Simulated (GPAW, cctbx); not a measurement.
# How far are the atoms of (HfN)3(TaC)3 from free atoms?

Question: by how much does bonding change the X-ray structure factors of (HfN)3(TaC)3, and what does a routine refinement make of it?

The cell is a (HfN)3(TaC)3 superlattice along [001] of the rock-salt type, started at the mean lattice constant and relaxed freely, with no substrate. All numbers below are calculated.

### 1. Find the equilibrium geometry

The density hangs on the geometry, so cell and atoms are relaxed first, with the symmetry held. The cutoff is set higher than for the density because stress converges slowly with plane waves.

Settings: GPAW 26.7.0, PBE, 900 eV, 7×7×2 k-points (along the axes of the calculation cell), Fermi–Dirac width 0.1 eV, BFGS to 0.03 eV/Å.

```text
cell
1.0
     3.189051583    0.000000000    0.000000000
     0.000000000    3.189051583    0.000000000
     0.000000000    0.000000000   13.530000000
Hf N Ta C
3 3 3 3
Direct
0.000000000 0.000000000 0.833333333
0.500000000 0.500000000 0.000000000
0.000000000 0.000000000 0.166666667
0.500000000 0.500000000 0.833333333
0.000000000 0.000000000 0.000000000
0.500000000 0.500000000 0.166666667
0.500000000 0.500000000 0.333333333
0.000000000 0.000000000 0.500000000
0.500000000 0.500000000 0.666666667
0.000000000 0.000000000 0.333333333
0.500000000 0.500000000 0.500000000
0.000000000 0.000000000 0.666666667
```

```console
$ OMP_NUM_THREADS=1 mpirun -n 4 gpaw python run.py > gpaw.log
```

```text
BFGS:    0     -118.679189        0.812566
BFGS:    1     -118.702124        0.689322
BFGS:    2     -118.768665        0.274035
BFGS:    3     -118.772040        0.233946
...
BFGS:    8     -118.782609        0.063253
BFGS:    9     -118.782965        0.045276
BFGS:   10     -118.783148        0.015181
cell  3.1875 3.1875 13.6295  90.00 90.00 90.00
volume 138.476 A^3, largest force 0.010 eV/A, largest stress 0.21 GPa
```

After 10 steps the volume has changed by +0.6 % and the energy by -0.104 eV; the largest stress left is 0.21 GPa. It took 14 min on 4 cores of Arm Neoverse V2 (shared host), peak memory 2.2 GiB.

Relaxed structure: P4/mmm (no. 123), a = 3.1875 Å, b = 3.1875 Å, c = 13.6295 Å, α = 90.00°, β = 90.00°, γ = 90.00°.

| atom | mult. | x | y | z |
| --- | --- | --- | --- | --- |
| Ta1 | 2 | 1/2 | 1/2 | 0.3399 |
| Ta2 | 1 | 0 | 0 | 1/2 |
| Hf1 | 2 | 0 | 0 | 0.8300 |
| Hf2 | 1 | 1/2 | 1/2 | 0 |
| N1 | 2 | 1/2 | 1/2 | 0.8312 |
| N2 | 1 | 0 | 0 | 0 |
| C1 | 2 | 0 | 0 | 0.3354 |
| C2 | 1 | 1/2 | 1/2 | 1/2 |

### 2. The all-electron density

X-rays see the whole electron density, so the PAW density is rebuilt with its core regions. Subtracting spherical free atoms from the same code cancels the cores and leaves the deformation density Δρ, the part due to bonding.

Settings: PBE, 550 eV, 8×8×2 k-points (along the axes of the calculation cell), Fermi–Dirac width 0.1 eV; primitive cell of 12 atoms.

```console
$ OMP_NUM_THREADS=1 mpirun -n 4 gpaw python run.py > gpaw.log
```

```text
|iter:   1|       0s | -129.018062 | +0.25 |       |
|iter:   2|       5s | -125.574706 | -1.11 | -0.87 |
|iter:   3|       9s | -156.872748 | +0.50 | -0.93 |
...
|iter:  16|      68s | -117.647506c| -5.65 | -3.92 |
|iter:  17|      72s | -117.647438c| -6.47 | -3.98 |
|iter:  18|      77s | -117.647437c| -7.45c| -4.87c|
```

```text
grid (36, 36, 150)  electrons 474.000  moved by bonding 3.208 e
deformation density beyond 0.5 A of the nuclei: max 0.169, min -0.121 e/A^3
atom        x       y       z   Voronoi charge  moment
Ta1    0.5000  0.5000  0.3399      0.481       0.00
Ta2    0.0000  0.0000  0.5000      0.481       0.00
Ta3    0.5000  0.5000  0.6601      0.481       0.00
Hf4    0.0000  0.0000  0.8300      0.443       0.00
Hf5    0.5000  0.5000  0.0000      0.428       0.00
Hf6    0.0000  0.0000  0.1700      0.443       0.00
N 7    0.5000  0.5000  0.8312     -0.404       0.00
N 8    0.0000  0.0000  0.0000     -0.433       0.00
N 9    0.5000  0.5000  0.1688     -0.404       0.00
C 10   0.0000  0.0000  0.3354     -0.511       0.00
C 11   0.5000  0.5000  0.5000     -0.494       0.00
C 12   0.0000  0.0000  0.6646     -0.511       0.00
mean inner potential of superposed free atoms 31.525 V
total magnetic moment 0.000 muB
```

Deformation density in a plane through the shortest contact of the Ta atom at the origin, in 0.01 e/Å³ (clipped at ±99); x from -1.6 to 3.8 Å, y from 2.4 down to -2.4 Å:

```text
 -3   1  10   9   .   .  10   7  -3  -2   .   .  -2  -4   6  10
 -4   1  10   9   .   .  10   7  -4  -3   .   .  -2  -4   6  10
 -7  -1   6  10  10   9   8   3  -4  -7  -4  -4  -7  -5   3   8
 -3  -2   1   4   5   4   2   0  -1  -2  -1  -1  -2  -1   0   2
  3  -2  -5  -6  -4  -5  -7  -3   3   7   9   9   7   4  -2  -7
  8  -1  -8  -2   .   .  -7  -4   8  11   .   .  11   9  -3  -7
  8   1  -6   3   .   . -12  -4  11  13   .   .  13  11  -3 -12
  8  -1  -8  -2   .   .  -7  -4   8  11   .   .  11   9  -3  -7
  3  -2  -5  -6  -4  -5  -7  -3   3   7   9   9   7   4  -2  -7
 -3  -2   1   4   5   4   2   0  -1  -2  -1  -1  -2  -1   0   2
 -7  -1   6  10  10   9   8   3  -4  -7  -4  -4  -7  -5   3   8
 -4   1  10   9   .   .  10   7  -4  -3   .   .  -2  -4   6  10
 -3   1  10   9   .   .  10   7  -3  -2   .   .  -2  -4   6  10
```

Atoms in or within 0.15 Å of the plane: Ta (0.0, 0.0), Ta (2.2, 2.2), Ta (2.2, -2.2), C (-0.1, 2.2), C (-0.1, -2.2), C (2.2, 0.0) Å. Dots mark points within about 0.45 Å of a nucleus; large values next to them are atomic features.

C gains most (-0.51 e) and Ta loses most (+0.48 e), in averages over each element's sites, which isn't the order of electronegativity: valence and coordination count too, and Voronoi cells cut space at the midplane whatever the atoms' sizes. Such charges fall far short of formal ones, since overlapping free atoms already put density on their neighbours. Along the shortest contact from the Ta atom at the map's origin, Ta–C at 2.18 Å, Δρ is +0.04 e/Å³ at the midpoint and highest, +0.14, 1.53 Å from Ta (points within 0.5 Å of a nucleus left out): little sits at the middle, as in a polar contact, whose build-up shifts to the more electronegative atom. At the midpoints of other shortest contacts it is +0.01 (Hf–N, 2.25 Å), +0.03 (Hf–C, 2.25 Å), -0.02 (Ta–N, 2.33 Å) and 0.00 (Ta–Ta, 3.14 Å) e/Å³. Point values carry grid noise of about 0.01 e/Å³. The run needed 18 iterations, 94 s.

### 3. Structure factors

The Fourier components of Δρ, added to those of the free atoms, give the static X-ray structure factors; the Mott–Bethe relation turns them into the Fourier components V of the potential that fast electrons feel.

```text
static structure factors of the conventional cell: F in electrons, V (Mott-Bethe) in volts
   h  k  l      d  |F| table  |F| free   |F| DFT   change   |V| free  |V| DFT  change %
   0  0  1 13.6295     8.043     8.030     8.057    0.027     0.518    0.351    -32.3
   0  0  2  6.8148     5.341     5.339     5.342    0.003     0.291    0.286     -1.6
   0  0  3  4.5432     0.868     0.873     0.819   -0.054     0.020    0.017        -
   0  0  4  3.4074     8.129     8.127     8.156    0.029     0.366    0.354     -3.0
   1  0  0  3.1875     1.959     1.929     1.829   -0.100     0.024    0.057    141.8
   1  0  1  3.1038     2.284     2.282     2.278   -0.004     0.097    0.098      1.4
   1  0  2  2.8873     9.624     9.663     9.769    0.106     0.449    0.420     -6.5
   0  0  5  2.7259    36.069    35.982    36.141    0.159     1.424    1.385     -2.8
   1  0  3  2.6093   344.701   344.402   342.235   -2.166    11.314   11.802      4.3
   1  0  4  2.3278    28.169    28.118    28.068   -0.049     0.942    0.951      0.9
   0  0  6  2.2716   377.169   376.578   377.679    1.101    15.662   15.473     -1.2
   1  1  0  2.2539   381.025   380.417   381.435    1.018    15.736   15.565     -1.1
   1  1  1  2.2237     6.227     6.280     6.183   -0.097     0.300    0.316      5.3
   1  1  2  2.1399     4.484     4.478     4.496    0.018     0.159    0.156     -1.7
```

The largest X-ray change is -2.17 e on 103, 0.6 % of |F|. For electrons V goes as (Z − F)/g², so a change of F counts against Z − F, which is small at low angle and wherever the atoms' terms cancel: |V| of 001 moves by -32.3 % (0.52 to 0.35 V) against +0.3 % in |F|. The last three rows still change by up to 1.02 e; the table stops while the angles are still low. The tabulated Hartree–Fock atoms differ from the free DFT atoms by up to 0.61 e, so the choice of reference atom matters too.

### 4. What a spherical-atom refinement makes of it

Routine crystallography fits spherical atoms. To see the bias, intensities are simulated from tabulated atoms plus the DFT change ΔF, so that bonding alone can misfit (6308 reflections of the full sphere, merged to the counts below, to 0.45 Å, 1.5 % proportional noise plus counting noise, assumed isotropic U as listed, Δρ smeared by the mean U) and refined with cctbx over different ranges.

| range | data | R1 | GooF | U Ta1 (true 0.005) | U Ta2 (true 0.005) | U Hf1 (true 0.0051) | U Hf2 (true 0.0051) | largest shift (Å) | Δρ max, min (e/Å³) |
| --- | --- | --- | --- | --- | --- | --- | --- | --- | --- |
| all data | 561 | 0.0058 | 0.94 | 0.0050 | 0.0050 | 0.0051 | 0.0051 | 0.0014 | 0.81, -1.08 |
| low resolution, d > 0.84 | 112 | 0.0049 | 0.93 | 0.0051 | 0.0052 | 0.0053 | 0.0053 | 0.0029 | 0.39, -0.57 |
| high order, d < 0.75 | 410 | 0.0063 | 0.94 | 0.0050 | 0.0050 | 0.0051 | 0.0051 | 0.0014 | 0.78, -0.87 |
| occupancies free, d > 0.7 | 181 | 0.0049 | 0.95 | 0.0050 | 0.0051 | 0.0052 | 0.0051 | 0.0016 | 0.51, -0.70 |

With all data GooF is 0.94, so at this noise the bonding hardly shows; the top residual peak lies 0.63 Å from N and 1.69 Å from Hf. No U is off by more than 3 s.u. at low resolution. With Ta1 held at 1 and the scale free, the other occupancies refine to Ta2 1.001(0.002), Hf1 1.001(0.001), Hf2 1.001(0.001) and N1 1.005(0.027), within three s.u. of full.

### 5. Answer

Bonding moves 3.21 e in the primitive cell of (HfN)3(TaC)3 and changes the structure factors of the conventional cell in the table above by at most 2.17 e (103, 0.6 %), and among reflections above 2 % of the strongest by up to 1.1 % (102). The shortest bond, Ta–C, has Δρ = +0.04 e/Å³ at its midpoint, low for a shared bond; with the charge transfer this is a polar contact. With all data GooF is 0.94, so at this noise the bonding hardly shows. Limits: static density, frozen cores, no spin–orbit coupling.

[Outputs are excerpts: Python notices, other lines and further rows are left out; steps that failed or that the build refused (PBEsol, TPSS) are not shown.]

[Logs are printed without paths, hosts, clocks, repeated set-up lines and the standing remarks that a program may print on its own settings, such as how far it seeks lower states.]
